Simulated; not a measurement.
**AlP(100) slab, H on both faces (90 atoms): cheaper and dearer calculations compared**

Aim: see how far forces and energy of AlP(100) slab, H on both faces (90 atoms) move when the settings change, and what each change costs. A setting counts as converged where the r.m.s. difference of forces stays under 1 % of the r.m.s. force.

Program: an electronic-structure code. Level of theory: Kohn-Sham DFT, PBE, PAW (set soft_2), plane waves. Results are calculated unless marked as measured.

## (1) The structure

The cell holds 90 atoms: 27 Al, 27 P and 36 H. Cell: a = 11.589 Å, b = 11.589 Å, c = 18.561 Å, α = 90.0°, β = 90.0°, γ = 90.0°. It derives from AlP (zinc-blende). Zinc-blende AlP (a = 5.463 Å), (100) slab of 6 atomic planes, 3 x 3 surface cells, H on the broken bonds of both faces, 10 Å of vacuum; displaced by a Gaussian of 0.02 Å. Regions: slab, 54 atoms (27 Al and 27 P); hydrogen, 36 atoms (36 H). Vacuum lies along c.

Limits known from the start: Caps of real hydrogen don't mimic the fractional bonds of a polar compound, so surface states and strained caps may belong to the model. Beside vacuum, support functions can miss their usual error bounds without a warning. Only the Γ point is sampled, in a cell whose shortest periodic width is 12 Å.

## (2) Plane-wave single point

The first run fixes the reference, at a cutoff of 420 eV.

The input, input.yaml:

```yaml
crystal:
  lattice:
    - [11.58877, 0.0, 0.0]
    - [0.0, 11.58877, 0.0]
    - [0.0, 0.0, 18.5608]
  atoms:
    - { symbol: Al, position: [0.26542, 0.16781, 0.38586] }
    - { symbol: P, position: [0.26796, 0.33433, 0.31606] }
    - { symbol: Al, position: [0.10083, 0.33669, 0.5344] }
    - { symbol: P, position: [0.10318, 0.16805, 0.46084] }
    - { symbol: Al, position: [0.26675, 0.16846, 0.68001] }
    - { symbol: P, position: [0.26358, 0.33514, 0.60816] }
    - { symbol: Al, position: [0.26675, 0.50004, 0.38793] }
    - { symbol: P, position: [0.26504, 0.66726, 0.31302] }
    - { symbol: Al, position: [0.09925, 0.66661, 0.53293] }
    - { symbol: P, position: [0.10184, 0.5034, 0.4608] }
    - { symbol: Al, position: [0.26841, 0.50063, 0.68348] }
    - { symbol: P, position: [0.27119, 0.67098, 0.60822] }
    - { symbol: Al, position: [0.26701, 0.83523, 0.38689] }
    - { symbol: P, position: [0.26378, 0.00031, 0.31244] }
    - { symbol: Al, position: [0.10155, 0.00014, 0.53236] }
    - { symbol: P, position: [0.10161, 0.83596, 0.46176] }
    - { symbol: Al, position: [0.26747, 0.83225, 0.68119] }
    - { symbol: P, position: [0.26664, 0.99845, 0.60597] }
    - { symbol: Al, position: [0.60172, 0.16554, 0.38808] }
    - { symbol: P, position: [0.60191, 0.33579, 0.3134] }
    - { symbol: Al, position: [0.43345, 0.3337, 0.53438] }
    - { symbol: P, position: [0.43367, 0.16792, 0.46207] }
    - { symbol: Al, position: [0.60104, 0.16688, 0.68325] }
    - { symbol: P, position: [0.59711, 0.3361, 0.6065] }
    - { symbol: Al, position: [0.60069, 0.50175, 0.38605] }
    - { symbol: P, position: [0.60287, 0.6659, 0.31387] }
    - { symbol: Al, position: [0.43364, 0.6687, 0.53388] }
    - { symbol: P, position: [0.43356, 0.4969, 0.46153] }
    - { symbol: Al, position: [0.59842, 0.50005, 0.6809] }
    - { symbol: P, position: [0.59671, 0.66915, 0.60776] }
    - { symbol: Al, position: [0.59998, 0.83072, 0.38671] }
    - { symbol: P, position: [0.59891, 0.99995, 0.31278] }
    - { symbol: Al, position: [0.43172, 0.00252, 0.53388] }
    - { symbol: P, position: [0.42751, 0.82867, 0.4613] }
    - { symbol: Al, position: [0.60077, 0.83548, 0.68149] }
    - { symbol: P, position: [0.59835, 8.0e-05, 0.60708] }
    - { symbol: Al, position: [0.93311, 0.16577, 0.38872] }
    - { symbol: P, position: [0.93414, 0.333, 0.31405] }
    - { symbol: Al, position: [0.76705, 0.33241, 0.53588] }
    - { symbol: P, position: [0.7694, 0.16884, 0.4597] }
    - { symbol: Al, position: [0.9344, 0.1681, 0.68108] }
    - { symbol: P, position: [0.9311, 0.32932, 0.60869] }
    - { symbol: Al, position: [0.93398, 0.50015, 0.38667] }
    - { symbol: P, position: [0.93347, 0.66259, 0.31227] }
    - { symbol: Al, position: [0.76601, 0.66509, 0.53513] }
    - { symbol: P, position: [0.76599, 0.50153, 0.46176] }
    - { symbol: Al, position: [0.93691, 0.49821, 0.68202] }
    - { symbol: P, position: [0.9315, 0.66861, 0.60842] }
    - { symbol: Al, position: [0.93549, 0.83366, 0.38827] }
    - { symbol: P, position: [0.9354, 0.00054, 0.31452] }
    - { symbol: Al, position: [0.7658, 0.9971, 0.53414] }
    - { symbol: P, position: [0.76874, 0.83321, 0.46074] }
    - { symbol: Al, position: [0.93153, 0.83429, 0.68237] }
    - { symbol: P, position: [0.933, 0.00107, 0.61026] }
    - { symbol: H, position: [0.36572, 0.33271, 0.26778] }
    - { symbol: H, position: [0.16475, 0.3318, 0.26941] }
    - { symbol: H, position: [0.37946, 0.16914, 0.72989] }
    - { symbol: H, position: [0.15453, 0.16544, 0.73036] }
    - { symbol: H, position: [0.36706, 0.66613, 0.26896] }
    - { symbol: H, position: [0.16477, 0.66549, 0.27026] }
    - { symbol: H, position: [0.37591, 0.50404, 0.73165] }
    - { symbol: H, position: [0.15588, 0.50145, 0.73218] }
    - { symbol: H, position: [0.16785, 0.99919, 0.26846] }
    - { symbol: H, position: [0.36887, 0.99815, 0.26727] }
    - { symbol: H, position: [0.15593, 0.83355, 0.73276] }
    - { symbol: H, position: [0.37607, 0.83425, 0.72872] }
    - { symbol: H, position: [0.70283, 0.33176, 0.2693] }
    - { symbol: H, position: [0.49911, 0.33124, 0.26927] }
    - { symbol: H, position: [0.48875, 0.16686, 0.72851] }
    - { symbol: H, position: [0.71143, 0.16696, 0.73001] }
    - { symbol: H, position: [0.50182, 0.66541, 0.26967] }
    - { symbol: H, position: [0.70076, 0.66724, 0.26968] }
    - { symbol: H, position: [0.48718, 0.50104, 0.73123] }
    - { symbol: H, position: [0.71041, 0.49862, 0.73154] }
    - { symbol: H, position: [0.50001, 0.00063, 0.26854] }
    - { symbol: H, position: [0.69999, 0.00162, 0.26941] }
    - { symbol: H, position: [0.71157, 0.83337, 0.72976] }
    - { symbol: H, position: [0.48793, 0.83384, 0.73118] }
    - { symbol: H, position: [0.83266, 0.33455, 0.2693] }
    - { symbol: H, position: [0.03136, 0.33371, 0.26907] }
    - { symbol: H, position: [0.04243, 0.16704, 0.73136] }
    - { symbol: H, position: [0.82357, 0.16745, 0.73027] }
    - { symbol: H, position: [0.03407, 0.66489, 0.2677] }
    - { symbol: H, position: [0.83507, 0.67051, 0.2694] }
    - { symbol: H, position: [0.04731, 0.49687, 0.7311] }
    - { symbol: H, position: [0.82132, 0.50175, 0.72953] }
    - { symbol: H, position: [0.0337, 0.99905, 0.26897] }
    - { symbol: H, position: [0.83286, 0.99966, 0.26982] }
    - { symbol: H, position: [0.04455, 0.83504, 0.73036] }
    - { symbol: H, position: [0.82035, 0.83211, 0.72903] }
kpoints:
  mp_grid: { grid: [1, 1, 1] }
hamiltonian:
  xc: pbe
scf:
  occupations: { method: fermi_dirac, width: 0.025 }
output:
  forces: true
  populations: true
  dos:
    method: { smearing: { sigma: 0.15 } }
    de: 0.1
    projected:
      site_lists:
        Al: [Al]
        H: [H]
        P: [P]
        slab: [0, 1, 2, 3, 4, 5, 6, 7, 8, 9, 10, 11, 12, 13, 14, 15, 16, 17, 18, 19, 20, 21, 22, 23, 24, 25, 26, 27, 28, 29, 30, 31, 32, 33, 34, 35, 36, 37, 38, 39, 40, 41, 42, 43, 44, 45, 46, 47, 48, 49, 50, 51, 52, 53]
        hydrogen: [54, 55, 56, 57, 58, 59, 60, 61, 62, 63, 64, 65, 66, 67, 68, 69, 70, 71, 72, 73, 74, 75, 76, 77, 78, 79, 80, 81, 82, 83, 84, 85, 86, 87, 88, 89]
  eigenvalues: true
  write_density: true
  write_potential: true
  volumetric_format: npy
  elf: true
```

Run with:

```console
$ dft run input.yaml --threads 8 --pin off --max-ram 15872MiB --backend cpu --events-out ev --progress --plain --runs-dir out
```

Numbers of over 12 decimals in the logs are rounded to 6 here.

What it wrote:

```text
Engine: dft, aarch64-unknown-linux-gnu
Pseudopotentials: kind: paw
Pseudopotential: Al, paw, valence charge 3, recommended cutoff 420 eV (normal), Al.paw
Pseudopotential: P, paw, valence charge 5, recommended cutoff 420 eV (normal), P.paw
Pseudopotential: H, paw, valence charge 1, recommended cutoff 420 eV (normal), H.paw
[... 5 lines on functional and potentials left out ...]
Crystal: 90 atoms, lattice volume = 2492.708 Å³
Basis set: ecut = 420 eV, 48775 PW (Γ), exchange–correlation on 160×160×250 points (8 copies of the dense FFT grid, shifted against one another)
Bands: 216, of which v1, the nominal top of the filled ones, is band 126 counted from 1 (125 counted from 0)
Symmetry: 1 space group operations
Space group: P1 (ITA 1), of the structure as read, at distance tolerance 1.4e-4 Å
k-points: 1
[... 7 lines on functional and potentials left out ...]
Initial density: superposition of atomic densities (neutral atoms: chi_scale 0, normalization atom), corrected by the library's trained network
Initial wavefunctions: pseudopotential atomic-orbital guess
Functional: x = pbe(κ = 0.804, μ = 0.219515), c = pbe(β = 0.066725)
SCF iter   1: F=—  HF=-35492.261406 eV  |F-HF|=—  |Δ(HF+E_count)|=         —  Δρ=8.28e-3  dr2=2.14e1  ethr=1.77e-3  ⟨swp⟩=9.0  Hψ=1334  notcnv=0  defer=63
preconditioner: auto → LDOS  [insulator: Δε(μ)=0.187 eV  Ē_g=9.027 eV  σ=0.025 eV  W_gap=0.95  n_scr=294 (ndim 8)  ℏωp=11.8 eV  f_vac=0.407  D(μ)=4.12/eV (n_scr^D=6)  ε∞_Penn≈2.7  β→1.0]
SCF iter   2: F=—  HF=-35499.805152 eV  |F-HF|=—  |Δ(HF+E_count)|=    7.54e0  Δρ=1.65e-2  dr2=1.21e2  ethr=1.77e-3  ⟨swp⟩=3.0  Hψ=299  notcnv=0  defer=81  recentre
SCF iter   3: F=—  HF=-35491.330772 eV  |F-HF|=—  |Δ(HF+E_count)|=    8.47e0  Δρ=2.73e-3  dr2=1.36e0  ethr=1.77e-3  ⟨swp⟩=2.0  Hψ=286  notcnv=0  defer=70
SCF iter   4: F=—  HF=-35491.237669 eV  |F-HF|=—  |Δ(HF+E_count)|=   9.31e-2  Δρ=2.71e-3  dr2=9.29e-1  ethr=5.39e-4  ⟨swp⟩=2.0  Hψ=255  notcnv=0  defer=70
SCF iter   5: F=—  HF=-35491.217868 eV  |F-HF|=—  |Δ(HF+E_count)|=   1.98e-2  Δρ=9.45e-4  dr2=1.34e-1  ethr=3.69e-4  ⟨swp⟩=2.0  Hψ=147  notcnv=0  defer=70
SCF iter   6: F=—  HF=-35491.216402 eV  |F-HF|=—  |Δ(HF+E_count)|=   1.47e-3  Δρ=5.78e-4  dr2=3.88e-2  ethr=5.32e-5  ⟨swp⟩=2.0  Hψ=155  notcnv=0  defer=70
SCF iter   7: F=—  HF=-35491.218099 eV  |F-HF|=—  |Δ(HF+E_count)|=   1.70e-3  Δρ=7.96e-4  dr2=1.34e-1  ethr=1.54e-5  ⟨swp⟩=1.0  Hψ=146  notcnv=0  defer=70  recentre
SCF iter   8: F=—  HF=-35491.215878 eV  |F-HF|=—  |Δ(HF+E_count)|=   2.22e-3  Δρ=3.54e-4  dr2=1.20e-2  ethr=1.54e-5  ⟨swp⟩=1.0  Hψ=146  notcnv=0  defer=70
SCF iter   9: F=—  HF=-35491.215607 eV  |F-HF|=—  |Δ(HF+E_count)|=   2.71e-4  Δρ=1.92e-4  dr2=1.91e-3  ethr=4.77e-6  ⟨swp⟩=1.0  Hψ=146  notcnv=0  defer=70
SCF iter  10: F=—  HF=-35491.215545 eV  |F-HF|=—  |Δ(HF+E_count)|=   6.13e-5  Δρ=1.42e-4  dr2=1.13e-3  ethr=7.58e-7  ⟨swp⟩=2.0  Hψ=192  notcnv=0  defer=70
[...]
SCF iter  15: F=—  HF=-35491.215282 eV  |F-HF|=—  |Δ(HF+E_count)|=   2.47e-4  Δρ=2.09e-5  dr2=2.40e-5  ethr=2.07e-8  ⟨swp⟩=3.0  Hψ=315  notcnv=0  defer=70
SCF iter  16: F=—  HF=-35491.215280 eV  |F-HF|=—  |Δ(HF+E_count)|=   1.72e-6  Δρ=1.43e-5  dr2=9.38e-6  ethr=9.54e-9  ⟨swp⟩=2.0  Hψ=224  notcnv=0  defer=70
SCF iter  17: F=—  HF=-35491.215280 eV  |F-HF|=—  |Δ(HF+E_count)|=   6.37e-8  Δρ=1.21e-5  dr2=6.56e-6  ethr=3.72e-9  ⟨swp⟩=3.0  Hψ=240  notcnv=0  defer=70
SCF iter  18: F=—  HF=-35491.215281 eV  |F-HF|=—  |Δ(HF+E_count)|=   6.88e-7  Δρ=1.00e-5  dr2=4.75e-6  ethr=2.60e-9  ⟨swp⟩=3.0  Hψ=248  notcnv=0  defer=70
SCF iter  19: F=—  HF=-35491.215282 eV  |F-HF|=—  |Δ(HF+E_count)|=   6.34e-7  Δρ=7.02e-6  dr2=2.48e-6  ethr=1.89e-9  ⟨swp⟩=3.0  Hψ=237  notcnv=0  defer=70
SCF iter  20: F=—  HF=-35491.215282 eV  |F-HF|=—  |Δ(HF+E_count)|=   3.65e-7  Δρ=4.51e-6  dr2=1.22e-6  ethr=9.84e-10  ⟨swp⟩=3.0  Hψ=247  notcnv=0  defer=70
SCF iter  21: F=—  HF=-35491.215282 eV  |F-HF|=—  |Δ(HF+E_count)|=   3.96e-8  Δρ=3.29e-6  dr2=4.83e-7  ethr=4.83e-10  ⟨swp⟩=3.0  Hψ=257  notcnv=0  defer=70
SCF iter  22: F=—  HF=-35491.215282 eV  |F-HF|=—  |Δ(HF+E_count)|=   8.30e-8  Δρ=2.81e-6  dr2=2.80e-7  ethr=1.92e-10  ⟨swp⟩=3.0  Hψ=288  notcnv=0  defer=70
SCF iter  23: F=—  HF=-35491.215282 eV  |F-HF|=—  |Δ(HF+E_count)|=   1.55e-8  Δρ=2.52e-6  dr2=1.92e-7  ethr=1.11e-10  ⟨swp⟩=2.0  Hψ=236  notcnv=0  defer=70
SCF iter  24: F=-35491.215282 eV  HF=-35491.215282 eV  |F-HF|=6.21e-9  |Δ(HF+E_count)|=   5.99e-8  Δρ=1.82e-6  dr2=9.46e-8  ethr=3.97e-11  ⟨swp⟩=26.0  Hψ=2493  notcnv=0
SCF 1 converged in 24 iterations: F = -35491.215282 eV  dr2 = 9.46e-8
  greatest PAW one-centre occupation: 0.781 electrons in one spin orbital (limit 2), on the P atom at site 15 (counted from 0), in its partial waves of l = 0
WARN: The output density's exchange-correlation potential varies sharply where the density is thin. Do not read a vacuum level from v_tot or v_xc, or from such a field of the output density. On a cell that repeats whose density bears no net charge and no dipole along the vacuum's axis use v_es (v_loc + v_h of the components); [...]
SCF converged after 24 iterations
Free energy (F): -35491.215282 eV
Harris-Foulkes:  -35491.215282 eV  (|F-HF|=6.21e-9)
Internal energy: -35491.079413 eV  (E = F + TS)
E sigma→0 (E₀):  -35491.147347 eV
Entropy (-TS):   -0.135869 eV (-1.510 meV/atom)
Fermi energy:    1.791903 eV
--- Per-component energies (eV) ---
  E_band       = -1240.048260
  E_kinetic    = 3042.485205
  E_local      = -34640.755317  (includes V_loc(G=0)·N_el)
  E_nonlocal   = 1268.100965
  E_hartree    = 16132.841599
  E_xc         = -3061.026475
  E_vxc        = -2842.156246  (∫ρ·V_xc dr)
  E_paw        = -28019.084898  (= ΣΔE_a)
  E_vpaw       = -333.350277  (= ΣTr[D̂ρ^β])
  E_aug_tail   = -0.043776  (compensation charges beyond the density's cutoff)
  E_ewald      = 9786.403284
  E_smearing   = -0.135869  (= −TS)
  E_closure    = 0.000000  (closes the sum)
  Σ components = -35491.215282   (vs F -35491.215282, Δ=0.00e0)
--- Forces (eV/Å), atoms counted from 1 ---
  atom   1  Al     0.33038649    -0.25921403     0.67997634
  atom   2  P     -0.55517395     0.00461823    -0.44029159
  atom   3  Al    -0.36306812    -0.21059522     0.41142985
  atom   4  P     -0.35607060     0.15872993    -0.73847134
  atom   5  Al    -0.06568722    -0.33020665     0.12515676
  atom   6  P      0.38806660     0.16445701    -0.56485200
  atom   7  Al     0.21986760     0.22424277     0.43424782
  atom   8  P      0.49724523    -0.02437869     0.93982080
  atom   9  Al     0.17772117     0.41278512     1.06602100
  atom  10  P     -0.29091422    -0.32245300    -0.93758139
  atom  11  Al    -0.52679615     0.29208995    -0.62596831
  atom  12  P     -0.67562966    -0.80513492    -0.71637678
  atom  13  Al    -0.37587143    -0.12325259     0.25253261
  atom  14  P      1.37811794     0.03882357     0.83769498
[...]
atom  89  H     -0.06695854    -0.01649801     0.25403867
  atom  90  H     -0.12092805    -0.02910397     0.49560545
  max |Σ_I F_I| component: 3.07e-4 eV/Å
--- Band table (eV) ---
  k-point 0: bands = ["-13.0423", "-12.7118", "-12.6349", "-12.4735", [... 200 levels ...], "5.6059", "5.6200", "5.6540", "5.6632", "5.6968", "5.7258", "5.7533", "5.7582", "5.8563", "5.8610", "5.9885", "6.1425"]
--- Löwdin populations: 90 sites ---
  site symbol       q [e]
     0     Al      2.6733
     1      P      4.9233
     2     Al      2.6058
[...]
89      H      1.1308
  spilling = 0.011550 (of n_electrons = 252.000000)
```

Run time: 17 s. Hardware: 8 threads of Arm Neoverse V2, shared host; peak memory 2.1 GiB; 2 min of CPU time.

The column dr2 measures how far the density is from self-consistency, as an energy; F and HF (Harris–Foulkes) agree once it is small.

The program notes that the exchange-correlation potential is rough where the density is thin.

Numbers from this run:

```
free energy                             : -35491.2153 eV
free energy per atom                    : -394.3468 eV/atom
SCF cycles                              : 24
r.m.s. force component                  : 0.4311 eV/Å
longest force                           : 1.632 eV/Å
Fermi energy                            : 1.792 eV
levels partly filled by over 2 per cent : 6
spilling of the projection              : 0.01155
```

The r.m.s. force component of 0.43 eV/Å sets the scale for the differences below.

## (3) Functional LDA

LDA has no gradient correction and tends to overbind.

This step: Kohn-Sham DFT, LDA, PAW (set soft_2), plane waves.

input.yaml: that of step 2 with these lines changed.

```diff
@@ -10,3 +10,3 @@
 hamiltonian:
-  xc: pbe
+  xc: lda
 scf:
@@ -27,5 +27 @@
   eigenvalues: true
-  write_density: true
-  write_potential: true
-  volumetric_format: npy
-  elf: true
```

What it wrote:

```text
[...]
Crystal: 90 atoms, lattice volume = 2492.708 Å³
Basis set: ecut = 420 eV, 48775 PW (Γ)
Bands: 216, of which v1, the nominal top of the filled ones, is band 126 counted from 1 (125 counted from 0)
Symmetry: 1 space group operations
[...]
k-points: 1
[...]
SCF iter   1: F=—  HF=-34012.553799 eV  |F-HF|=—  |Δ(HF+E_count)|=         —  Δρ=5.15e-3  dr2=4.38e0  ethr=1.77e-3  ⟨swp⟩=9.0  Hψ=1348  notcnv=0  defer=63
[...]
SCF iter  25: F=—  HF=-34011.926863 eV  |F-HF|=—  |Δ(HF+E_count)|=   1.76e-9  Δρ=1.89e-6  dr2=1.09e-7  ethr=9.40e-11  ⟨swp⟩=3.0  Hψ=303  notcnv=0  defer=68
SCF iter  26: F=-34011.926863 eV  HF=-34011.926863 eV  |F-HF|=1.71e-8  |Δ(HF+E_count)|=   1.21e-8  Δρ=1.45e-6  dr2=6.50e-8  ethr=3.97e-11  ⟨swp⟩=22.0  Hψ=1891  notcnv=0
SCF 1 converged in 26 iterations: F = -34011.926863 eV  dr2 = 6.50e-8
[...]
SCF converged after 26 iterations
Free energy (F): -34011.926863 eV
[...]
Internal energy: -34011.786749 eV  (E = F + TS)
E sigma→0 (E₀):  -34011.856806 eV
Entropy (-TS):   -0.140114 eV (-1.557 meV/atom)
Fermi energy:    1.584268 eV
[...]
Σ components = -34011.926863   (vs F -34011.926863, Δ=0.00e0)
--- Forces (eV/Å), atoms counted from 1 ---
  atom   1  Al     0.31100875    -0.25697030     0.68485804
  atom   2  P     -0.52905196    -0.00807815    -0.20767603
  atom   3  Al    -0.34206468    -0.21127104     0.36108331
  atom   4  P     -0.33809949     0.14879038    -0.68142174
[...]
atom  90  H     -0.27171354    -0.02926543     0.49768633
  max |Σ_I F_I| component: 2.06e-3 eV/Å
--- Band table (eV) ---
[...]
--- Löwdin populations: 90 sites ---
  site symbol       q [e]
     0     Al      2.7015
     1      P      4.9466
     2     Al      2.6310
[...]
89      H      1.1089
  spilling = 0.011081 (of n_electrons = 252.000000)
```

The job ended after 15 s (8 threads; peak memory 1.9 GiB).

Forces differ from the reference by 103 meV/Å r.m.s., 24 % of their size.

## (4) Functional revPBE

This functional strengthens the gradient correction of exchange, which tends to weaken binding against PBE.

This step: Kohn-Sham DFT, revPBE, PAW (set soft_2), plane waves.

input.yaml: that of step 3 with these lines changed.

```diff
@@ -10,3 +10,3 @@
 hamiltonian:
-  xc: lda
+  xc: revpbe
 scf:
@@ -15,3 +15,3 @@
   forces: true
-  populations: true
+  populations: intrinsic
   dos:
```

What it wrote:

```text
[...]
Crystal: 90 atoms, lattice volume = 2492.708 Å³
Basis set: ecut = 420 eV, 48775 PW (Γ), exchange–correlation on 160×160×250 points (8 copies of the dense FFT grid, shifted against one another)
Bands: 216, of which v1, the nominal top of the filled ones, is band 126 counted from 1 (125 counted from 0)
Symmetry: 1 space group operations
[...]
k-points: 1
[...]
SCF iter   1: F=—  HF=-35616.206382 eV  |F-HF|=—  |Δ(HF+E_count)|=         —  Δρ=9.19e-3  dr2=2.28e1  ethr=1.77e-3  ⟨swp⟩=9.0  Hψ=1334  notcnv=0  defer=61
[...]
SCF iter  24: F=—  HF=-35614.886974 eV  |F-HF|=—  |Δ(HF+E_count)|=   1.73e-8  Δρ=2.20e-6  dr2=1.92e-7  ethr=1.20e-10  ⟨swp⟩=2.0  Hψ=162  notcnv=0  defer=70
SCF iter  25: F=-35614.886974 eV  HF=-35614.886974 eV  |F-HF|=3.17e-8  |Δ(HF+E_count)|=   1.31e-8  Δρ=1.26e-6  dr2=6.54e-8  ethr=3.97e-11  ⟨swp⟩=21.0  Hψ=1928  notcnv=0
SCF 1 converged in 25 iterations: F = -35614.886974 eV  dr2 = 6.54e-8
[...]
SCF converged after 25 iterations
Free energy (F): -35614.886974 eV
[...]
Internal energy: -35614.754787 eV  (E = F + TS)
E sigma→0 (E₀):  -35614.820880 eV
Entropy (-TS):   -0.132186 eV (-1.469 meV/atom)
Fermi energy:    1.875407 eV
[...]
Σ components = -35614.886974   (vs F -35614.886974, Δ=0.00e0)
--- Forces (eV/Å), atoms counted from 1 ---
  atom   1  Al     0.34040651    -0.25979232     0.68976784
  atom   2  P     -0.56409690     0.00822292    -0.51657233
  atom   3  Al    -0.36973748    -0.20894523     0.42876271
  atom   4  P     -0.36190496     0.16093237    -0.76205789
[...]
atom  90  H     -0.09010150    -0.02893915     0.51528619
  max |Σ_I F_I| component: 1.12e-4 eV/Å
--- Band table (eV) ---
[...]
--- intrinsic populations: 90 sites ---
  site symbol       q [e]
     0     Al      2.6970
     1      P      4.9816
     2     Al      2.6251
[...]
89      H      1.1568
  spilling = 0.000000 (of n_electrons = 252.000000)
```

The job ended after 16 s (8 threads; peak memory 2.1 GiB).

Forces differ from the reference by 27 meV/Å r.m.s., 6.3 % of their size.

(Continued in part 2 of 3.)

[Logs are printed without paths, hosts, clocks, repeated set-up lines and the standing remarks that a program may print on its own settings, such as how far it seeks lower states.]

[Hosts, paths, dates, database ids (printed as entryN), source tags and the programs' standing remarks are cut or masked in the printed files.]
